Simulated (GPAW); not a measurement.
## Near-edge structure at the Cu K edge of YCu (Pm-3m)

What does one-electron theory with a core hole give for the Cu K edge of YCu (Pm-3m)?

Program: GPAW 26.7.0. Level of theory: X-ray absorption from dipole matrix elements to empty bands, plane-wave PAW LDA. Results are calculated unless marked as measured.

### Step 1. Starting point

Symmetry: Pm-3m, No. 221, cubic system. The conventional cell has a = 3.458 Å, b = 3.458 Å, c = 3.458 Å, α = 90.00°, β = 90.00°, γ = 90.00°. Nearest to Y lie 8 Cu at 2.99 Å. Cu has 8 Y at 2.99 Å nearest. Farther neighbours are not listed.

Coordinates:

```
Y Cu
1.0
     3.45812    0.00000    0.00000
     0.00000    3.45812    0.00000
     0.00000    0.00000    3.45812
Y Cu
1 1
Direct
  0.00000 0.00000 0.00000
  0.50000 0.50000 0.50000
```

### Step 2. The field without a hole

A plain self-consistent run shows whether there is a gap, which decides the set-up of the core-hole run.

Input file scf.py:

```python
import numpy as np
from ase import Atoms
from ase.parallel import parprint, paropen
from gpaw import GPAW, PW, FermiDirac, Mixer, MixerDif, setup_paths
from gpaw.test import gen
setup_paths.insert(0, '.')
gen('Cu', name='nch1s', xcname='LDA', corehole=(1, 0, 0), write_xml=True)
from gpaw.mpi import world
world.barrier()

atoms = Atoms('YCu',
    cell=[[3.45811539, 0, 0],
     [0, 3.45811539, 0],
     [0, 0, 3.45811539]],
    scaled_positions=[[0, 0, 0],
     [0.5, 0.5, 0.5]],
    pbc=True)
atoms.calc = calc = GPAW(legacy_gpaw=True, mode=PW(430), xc='LDA', setups={1: 'nch1s'},
    kpts={'size': (7, 7, 7), 'gamma': True}, occupations=FermiDirac(0.05),
    charge=0, mixer=Mixer(0.1, 5, 50), maxiter=150,
    convergence={'density': 0.0001}, txt='scf.txt')
energy = atoms.get_potential_energy() + calc.get_reference_energy()
ef = calc.get_fermi_level()
out = dict(energy=energy, fermi=ef, forces=atoms.get_forces().tolist())
parprint(f'all-electron energy {energy:.4f} eV, Fermi level {ef:.4f} eV')
ev = np.array([[calc.get_eigenvalues(k, s) for k in range(len(calc.get_ibz_k_points()))] for s in range(calc.get_number_of_spins())])
out['homo'], out['lumo'], out['counts'] = ev[ev < ef].max(), ev[ev > ef].min(), sorted(set((ev < ef).sum((0, 2)).tolist()))
out['filled'] = (ev[:, 0] < ef).sum(1).tolist()
import json
with paropen('out.json', 'w') as f:
    json.dump(out, f)
```

Started as:

```sh
> OMP_NUM_THREADS=1 mpirun -n 4 gpaw python scf.py
```

Numbers of over 12 decimals in the logs are rounded to 6 here.

Output:

```text
Input parameters:
  convergence: {density: 0.0001}
  kpts: {gamma: True,
         size: (7, 7, 7)}
  maxiter: 150
  mixer: {backend: pulay,
          beta: 0.1,
          method: separate,
          nmaxold: 5,
          weight: 50}
  mode: {ecut: 430.0,
         name: pw}
  occupations: {fixmagmom: False,
                name: fermi-dirac,
                width: 0.05}
  setups: {1: nch1s}

Initialize ...

[... PAW data sets ...]

Reference energy: -136938.983476  # eV

Spin-paired calculation

[... convergence settings ...]
Symmetries present (total): 48
  [... symmetry matrices ...]

343 k-points: 7 x 7 x 7 Monkhorst-Pack grid
20 k-points in the irreducible part of the Brillouin zone
       k-points in crystal coordinates                weights
   0:     0.00000000    0.00000000    0.00000000          1/343
   1:     0.14285714    0.00000000    0.00000000          6/343
   2:     0.14285714    0.14285714    0.00000000         12/343
   3:     0.14285714    0.14285714    0.14285714          8/343
   4:     0.28571429    0.00000000    0.00000000          6/343
   5:     0.28571429    0.14285714    0.00000000         24/343
   6:     0.28571429    0.14285714    0.14285714         24/343
   7:     0.28571429    0.28571429    0.00000000         12/343
   8:     0.28571429    0.28571429    0.14285714         24/343
   9:     0.28571429    0.28571429    0.28571429          8/343
          ...
  19:     0.42857143    0.42857143    0.42857143          8/343

Wave functions: Plane wave expansion
  Cutoff energy: 430.000 eV
  Number of coefficients (min, max): 820, 861
  Pulay-stress correction: 0.000000 eV/Ang^3 (de/decut=0.000000)
  Using FFTW library
  Wavefunction extrapolation:
    Improved wavefunction reuse through dual PAW basis

Occupation numbers: Fermi-Dirac:
  width: 0.0500  # eV

Eigensolver
   Davidson(niter=2)

Densities:
  Coarse grid: 18*18*18 grid
  Fine grid: 36*36*36 grid
  Total Charge: 0.000000

Density mixing:
  Method: separate
  Backend: pulay
  Linear mixing parameter: 0.1
  old densities: 5
  Width of damping distribution: 1.1
  Damping of long wavelength oscillations: 50

[... Hamiltonian set-up ...]
Number of atoms: 2
Number of atomic orbitals: 22
Number of bands in calculation: 18
Number of valence electrons: 22
Bands to converge: occupied

... initialized

Initializing position-dependent things.

Density initialized from atomic densities
Creating initial wave functions:
  18 bands from LCAO basis set

Positions:
   0 Y      0.000000    0.000000    0.000000    ( 0.0000,  0.0000,  0.0000)
   1 Cu     1.729058    1.729058    1.729058    ( 0.0000,  0.0000,  0.0000)

Unit cell:
           periodic     x           y           z      points  spacing
  1. axis:    yes    3.458115    0.000000    0.000000    18     0.1921
  2. axis:    yes    0.000000    3.458115    0.000000    18     0.1921
  3. axis:    yes    0.000000    0.000000    3.458115    18     0.1921

  Lengths:   3.458115   3.458115   3.458115
  Angles:   90.000000  90.000000  90.000000

Effective grid spacing dv^(1/3) = 0.1921

iter:   1   -12.416282
iter:   2   -10.423818   -0.74  -1.13
iter:   3   -10.354686   -2.16  -1.47
iter:   4   -10.234966   -1.89  -1.55
iter:   5   -10.244695   -2.33  -1.99
iter:   6   -10.229411   -2.85  -2.33
iter:   7   -10.227897   -3.63  -2.87
iter:   8   -10.227835c  -5.72  -3.24
iter:   9   -10.227929c  -4.64  -3.33
iter:  10   -10.227993c  -3.96  -3.12
iter:  11   -10.227789c  -4.77  -3.31
iter:  12   -10.227783c  -6.07  -4.26c
iter:  13   -10.227784c  -7.81c -4.37c

Converged after 13 iterations.

Dipole moment: (-0.000000, -0.000000, -0.000000) |e|*Ang

Energy contributions relative to reference atoms: (reference = -136938.983476)

Kinetic:        -14.771111
Potential:      +11.963285
External:        +0.000000
XC:              -7.344191
Entropy (-ST):   -0.018272
Local:           -0.066631
SIC:             +0.000000
--------------------------
Free energy:    -10.236920
Extrapolated:   -10.227784

Showing only first 2 kpts
 Kpt  Band  Eigenvalues  Occupancy
  0     9      4.39973    2.00000
  0    10      7.77700    0.00020
  0    11      7.77700    0.00020
  0    12     12.07348    0.00000

  1     9      4.41510    2.00000
  1    10      7.75819    0.00029
  1    11      7.76825    0.00024
  1    12     10.96462    0.00000

Fermi level: 7.31687

No gap
No difference between direct/indirect transitions

Forces in eV/Ang:
  0 Y    -0.00000    0.00000   -0.00000
  1 Cu    0.00000    0.00000    0.00000
Scalar-relativistic atomic LDA calculation for Cu (Copper, Z=29)
Core hole in 1s state (1s occupation: 2.0)
600 radial gridpoints.
|------------------------------------------------|
|------------------------------------------------|
[... the atom generator's iteration count ...]

Energy contributions:
-------------------------
Kinetic:    +1675.285700
XC:           -64.895881
Potential:  -3262.312180
-------------------------
Total:      -1651.922361

state      eigenvalue         ekin         rmax
-----------------------------------------------
1s^2.0 :  -324.467727   418.664247        0.034
2s^2.0 :   -38.956231    78.634526        0.197
2p^6.0 :   -33.679353    76.825479        0.158
3s^2.0 :    -4.193271    17.288793        0.614
3p^6.0 :    -2.647366    15.189343        0.619
3d^10.0:    -0.195673     9.285239        0.600
4s^1.0 :    -0.178486     1.169252        2.257
4p^0.0 :    -0.028757     0.396770        3.504
-----------------------------------------------
(units: Bohr and Hartree)

Generating PAW setup
Kinetic energy of the core from tauc = 1596.294566
Cutoffs:
rc(s)=2.200
rc(p)=2.200
rc(d)=2.000
rc(vbar)=1.800
rc(comp)=2.000
rc(nct)=2.200

Kinetic energy of the core states: 1581.264061
Charge: 0.0
Core electrons: 18.0
Valence electrons: 11.0
Pseudo-core charge: 0.387458
Shape function alpha=2.500
Pseudo-electron charge 4.216968
state    eigenvalue         norm
--------------------------------
4s(1) :    -0.178486     1.057125
*s    :     0.821514
4p(0) :    -0.028757     1.001617
*p    :     0.971243
3d(10):    -0.195673     0.277238
*d    :     0.804327
--------------------------------

Diagonalizing with gridspacing h=0.050

state   all-electron     PAW
-------------------------------
4s:      -0.178486    -0.178572
4p:      -0.028757    -0.028678
3d:      -0.195673    -0.196155
*f:                    0.071609
-------------------------------
all-electron energy -136949.2113 eV, Fermi level 7.3169 eV
```

The job ended after 5.3 s (4 MPI ranks of Arm Neoverse V2, shared host; peak memory 0.16 GiB).

The mesh shows no gap, so the system is treated as a metal and the core electron is put at the Fermi level (neutral cell).

### Step 3. Spectrum without a core hole, Cu atom 2

Without a hole the spectrum is the empty density of states of the right symmetry on the absorber, weighted by matrix elements. It needs only the small cell and serves as the baseline. The data set with a hole of occupation 0 only carries the core orbital.

The absorber has 8 Y at 2.99 Å and 6 Cu at 3.46 Å (cube and octahedron, as in bcc, site symmetry m-3m).

Input file xas.py:

```python
import numpy as np
from ase import Atoms
from ase.parallel import parprint, paropen
from gpaw import GPAW, PW, FermiDirac, Mixer, MixerDif, setup_paths
from gpaw.test import gen
setup_paths.insert(0, '.')
gen('Cu', name='nch1s', xcname='LDA', corehole=(1, 0, 0), write_xml=True)
from gpaw.mpi import world
world.barrier()

atoms = Atoms('YCu',
    cell=[[3.45811539, 0, 0],
     [0, 3.45811539, 0],
     [0, 0, 3.45811539]],
    scaled_positions=[[0, 0, 0],
     [0.5, 0.5, 0.5]],
    pbc=True)
atoms.calc = calc = GPAW(legacy_gpaw=True, mode=PW(430), xc='LDA', setups={1: 'nch1s'},
    kpts={'size': (10, 10, 10), 'gamma': True}, occupations=FermiDirac(0.1),
    charge=0, mixer=Mixer(0.1, 5, 50), maxiter=150,
    convergence={'density': 0.0001}, txt='scf.txt')
energy = atoms.get_potential_energy() + calc.get_reference_energy()
ef = calc.get_fermi_level()
out = dict(energy=energy, fermi=ef, forces=atoms.get_forces().tolist())
parprint(f'all-electron energy {energy:.4f} eV, Fermi level {ef:.4f} eV')
ev = np.array([[calc.get_eigenvalues(k, s) for k in range(len(calc.get_ibz_k_points()))] for s in range(calc.get_number_of_spins())])
out['homo'], out['lumo'], out['counts'] = ev[ev < ef].max(), ev[ev > ef].min(), sorted(set((ev < ef).sum((0, 2)).tolist()))
out['filled'] = (ev[:, 0] < ef).sum(1).tolist()

from ase.units import Ha
from gpaw.xas import dipole_matrix_elements
nb = int(calc.get_number_of_electrons() / 2) + 33
top = nb
nscf = calc.fixed_density(kpts={'size': (7, 7, 7), 'gamma': True},
    convergence={'eigenstates': 1.0}, txt='nscf.txt')
nscf.diagonalize_full_hamiltonian(nbands=nb)
cell = atoms.cell.array
ops = [cell.T @ U.T @ np.linalg.inv(cell.T) for U in nscf.wfs.kd.symmetry.op_scc]
E = np.arange(-25, 34, 0.1)
fwhm = np.interp(E, [4, 25], [1.55, 3.5])
Y, X, zero, highest = 0, 0, 1e9, 1e9
for spin in range(nscf.get_number_of_spins()):
    wfs = nscf.wfs
    A = dipole_matrix_elements(wfs.setups[1])
    eps = np.zeros((wfs.kd.nibzkpts, nb))
    d = np.zeros((3, A.shape[1], wfs.kd.nibzkpts, nb), complex)
    for kpt in wfs.kpt_u:
        if kpt.s == spin and 1 in kpt.P_ani:
            eps[kpt.k] = kpt.eps_n * Ha
            d[:, :, kpt.k] = (kpt.weight * wfs.nspins / 2) ** 0.5 * np.inner(A, kpt.P_ani[1])
    world.sum(eps)
    world.sum(d)
    T = np.einsum('amkn,bmkn->abkn', d, d.conj()).real
    T = sum(np.einsum('ai,ijkn,bj->abkn', R, T, R) for R in ops) / len(ops)
    empty = eps > ef
    zero, highest = min(zero, eps[empty].min()), min(highest, eps[:, top - 1].min())
    lines = [(eps, T, empty)] if spin == 0 else lines + [(eps, T, empty)]
for eps, T, empty in lines:
    f = np.einsum('aakn->akn', T).reshape(3, -1)
    x = eps.ravel() - zero
    w = np.interp(x, E, fwhm) / 2.35482
    g = np.exp(-0.5 * ((E[:, None] - x) / w) ** 2) / (w * (2 * np.pi) ** 0.5)
    Y = Y + (f * empty.ravel()) @ g.T
    X = X + (f * ~empty.ravel()) @ g.T
out.update(E=E.round(2).tolist(), xas=Y.tolist(), xes=X.tolist(), zero=zero, valid=highest - zero, nk=len(eps), nb=nb)
for i in range(0, len(E), 10):
    parprint(f'{E[i]:7.2f}', *(f'{v:10.3e}' for v in Y[:, i]))
import json
with paropen('out.json', 'w') as f:
    json.dump(out, f)
```

Started as:

```sh
> OMP_NUM_THREADS=1 mpirun -n 4 gpaw python xas.py
```

Output:

```text
Input parameters:
  convergence: {density: 0.0001}
  kpts: {gamma: True,
         size: (10, 10, 10)}
  maxiter: 150
  mixer: {backend: pulay,
          beta: 0.1,
          method: separate,
          nmaxold: 5,
          weight: 50}
  mode: {ecut: 430.0,
         name: pw}
  occupations: {fixmagmom: False,
                name: fermi-dirac,
                width: 0.1}
  setups: {1: nch1s}

Initialize ...

[...]
*d    :     0.804327
--------------------------------

Diagonalizing with gridspacing h=0.050

state   all-electron     PAW
-------------------------------
4s:      -0.178486    -0.178572
4p:      -0.028757    -0.028678
3d:      -0.195673    -0.196155
*f:                    0.071609
-------------------------------
all-electron energy -136949.2414 eV, Fermi level 7.3034 eV
[...]
32.00  1.919e-07  1.919e-07  1.919e-07
  33.00  2.022e-07  2.022e-07  2.022e-07
[key lines of the parts left out:]
Converged after 13 iterations.
Dipole moment: (0.000000, 0.000000, 0.000000) |e|*Ang
Free energy:    -10.279335
Fermi level: 7.30340
```

Wall time 14 s (4 MPI ranks); peak memory 0.26 GiB; 56 s of CPU time.

The Cu K spectrum, Cu atom 2, no core hole (energy from the lowest empty level; intensity scaled to a mean of 1 over the first 20 eV):

| E (eV) | intensity |
| --- | --- |
| -2.0 | 0.00 |
| -1.4 | 0.02 |
| -0.8 | 0.14 |
| -0.2 | 0.44 |
| 0.4 | 0.71 |
| 1.0 | 0.76 |
| 1.6 | 0.75 |
| 2.2 | 0.79 |
| 2.8 | 0.73 |
| 3.4 | 0.58 |
| 4.0 | 0.42 |
| 4.6 | 0.34 |
| 5.2 | 0.48 |
| 5.8 | 0.70 |
| 6.4 | 0.81 |
| 7.0 | 0.81 |
| 7.6 | 0.82 |
| 8.2 | 0.93 |
| 8.8 | 1.21 |
| 9.4 | 1.56 |
| 10.0 | 1.80 |
| 10.6 | 1.82 |
| 11.2 | 1.64 |
| 11.8 | 1.43 |
| 12.4 | 1.28 |
| 13.0 | 1.20 |
| 13.6 | 1.16 |
| 14.2 | 1.14 |
| 14.8 | 1.13 |
| 15.4 | 1.13 |
| 16.0 | 1.13 |
| 16.6 | 1.10 |
| 17.2 | 1.04 |
| 17.8 | 0.97 |
| 18.4 | 0.90 |
| 19.0 | 0.87 |
| 19.6 | 0.87 |
| 20.2 | 0.91 |
| 20.8 | 0.98 |
| 21.4 | 1.07 |
| 22.0 | 1.16 |
| 22.6 | 1.23 |
| 23.2 | 1.26 |
| 23.8 | 1.29 |
| 24.4 | 1.31 |
| 25.0 | 1.33 |
| 25.6 | 1.35 |
| 26.2 | 1.35 |
| 26.8 | 1.34 |
| 27.4 | 1.30 |
| 28.0 | 1.26 |
| 28.6 | 1.21 |
| 29.2 | 1.17 |
| 29.8 | 1.14 |
| 30.4 | 1.14 |
| 31.0 | 1.15 |
| 31.6 | 1.18 |

Main maxima below 30 eV (height): 2.2 eV (0.79), 10.4 eV (1.84) and 26.0 eV (1.35). A K edge sees empty p states on the absorber.

The same matrix elements for filled bands give the Cu K emission of Cu atom 2 (ground-state approximation; energy from the lowest empty level, largest value 1):

| E (eV) | emission |
| --- | --- |
| -24.00 | 0.00 |
| -23.25 | 0.01 |
| -22.50 | 0.01 |
| -21.75 | 0.00 |
| -21.00 | 0.00 |
| -20.25 | 0.00 |
| -19.50 | 0.00 |
| -18.75 | 0.00 |
| -18.00 | 0.00 |
| -17.25 | 0.00 |
| -16.50 | 0.00 |
| -15.75 | 0.00 |
| -15.00 | 0.00 |
| -14.25 | 0.00 |
| -13.50 | 0.00 |
| -12.75 | 0.00 |
| -12.00 | 0.00 |
| -11.25 | 0.00 |
| -10.50 | 0.00 |
| -9.75 | 0.00 |
| -9.00 | 0.00 |
| -8.25 | 0.00 |
| -7.50 | 0.00 |
| -6.75 | 0.00 |
| -6.00 | 0.02 |
| -5.25 | 0.05 |
| -4.50 | 0.12 |
| -3.75 | 0.23 |
| -3.00 | 0.32 |
| -2.25 | 0.38 |
| -1.50 | 0.70 |
| -0.75 | 1.00 |
| 0.00 | 0.68 |
| 0.75 | 0.19 |
| 1.50 | 0.02 |
| 2.25 | 0.00 |
| 3.00 | 0.00 |

Emission maxima: -0.8 eV (1.00).

### Step 4. Reference energy of the supercell

The photon energy needs a difference of total energies, so the cell and mesh of the coming hole run are first run without a hole.

scf.py, as its differences from that of step 2:

```diff
@@ -10,11 +10,25 @@
 
-atoms = Atoms('YCu',
-    cell=[[3.45811539, 0, 0],
-     [0, 3.45811539, 0],
-     [0, 0, 3.45811539]],
+atoms = Atoms('Y8Cu8',
+    cell=[[6.91623078, 0, 0],
+     [0, 6.91623078, 0],
+     [0, 0, 6.91623078]],
     scaled_positions=[[0, 0, 0],
-     [0.5, 0.5, 0.5]],
+     [0, 0, 0.5],
+     [0, 0.5, 0],
+     [0.5, 0, 0],
+     [0, 0.5, 0.5],
+     [0.5, 0, 0.5],
+     [0.5, 0.5, 0],
+     [0.5, 0.5, 0.5],
+     [0.25, 0.25, 0.25],
+     [0.25, 0.25, 0.75],
+     [0.25, 0.75, 0.25],
+     [0.75, 0.25, 0.25],
+     [0.25, 0.75, 0.75],
+     [0.75, 0.25, 0.75],
+     [0.75, 0.75, 0.25],
+     [0.75, 0.75, 0.75]],
     pbc=True)
-atoms.calc = calc = GPAW(legacy_gpaw=True, mode=PW(430), xc='LDA', setups={1: 'nch1s'},
-    kpts={'size': (7, 7, 7), 'gamma': True}, occupations=FermiDirac(0.05),
+atoms.calc = calc = GPAW(legacy_gpaw=True, mode=PW(430), xc='LDA', setups={8: 'nch1s'},
+    kpts={'size': (3, 3, 3), 'gamma': True}, occupations=FermiDirac(0.1),
     charge=0, mixer=Mixer(0.1, 5, 50), maxiter=150,
```

Started as:

```sh
> OMP_NUM_THREADS=1 mpirun -n 4 gpaw python scf.py
```

Output:

```text
Input parameters:
  convergence: {density: 0.0001}
  kpts: {gamma: True,
         size: (3, 3, 3)}
  maxiter: 150
  mixer: {backend: pulay,
          beta: 0.1,
          method: separate,
          nmaxold: 5,
          weight: 50}
  mode: {ecut: 430.0,
         name: pw}
  occupations: {fixmagmom: False,
                name: fermi-dirac,
                width: 0.1}
  setups: {8: nch1s}

Initialize ...

[...]
*s    :     0.821514
4p(0) :    -0.028757     1.001617
*p    :     0.971243
3d(10):    -0.195673     0.277238
*d    :     0.804327
--------------------------------

Diagonalizing with gridspacing h=0.050

state   all-electron     PAW
-------------------------------
4s:      -0.178486    -0.178572
4p:      -0.028757    -0.028678
3d:      -0.195673    -0.196155
*f:                    0.071609
-------------------------------
all-electron energy -1095594.0097 eV, Fermi level 7.2686 eV
[key lines of the parts left out:]
Converged after 17 iterations.
Dipole moment: (-0.000000, -0.000000, -0.000000) |e|*Ang
Free energy:    -82.279801
Fermi level: 7.26858
```

It took 43 s on 4 MPI ranks; peak memory 0.29 GiB.

Reference energy: -1095594.010 eV with the cores included.

[end of part 1 of 2]

[Banner, clock and machine lines of the logs are left out without a mark of their own.]

[Logs are printed without paths, hosts, clocks, repeated set-up lines and the standing remarks that a program may print on its own settings, such as how far it seeks lower states.]

[Hosts, paths, dates, database ids (printed as entryN), source tags and the programs' standing remarks are cut or masked in the printed files.]

[Lists of maxima count a maximum above −3 eV only where it reaches 4 % of the highest in the window and stands out from its surroundings by 2 % of it (1.5 % where it reaches 55 %); shoulders and weaker maxima are passed over, and of the rest the first, up to two pre-edge ones and the few strongest are named.]
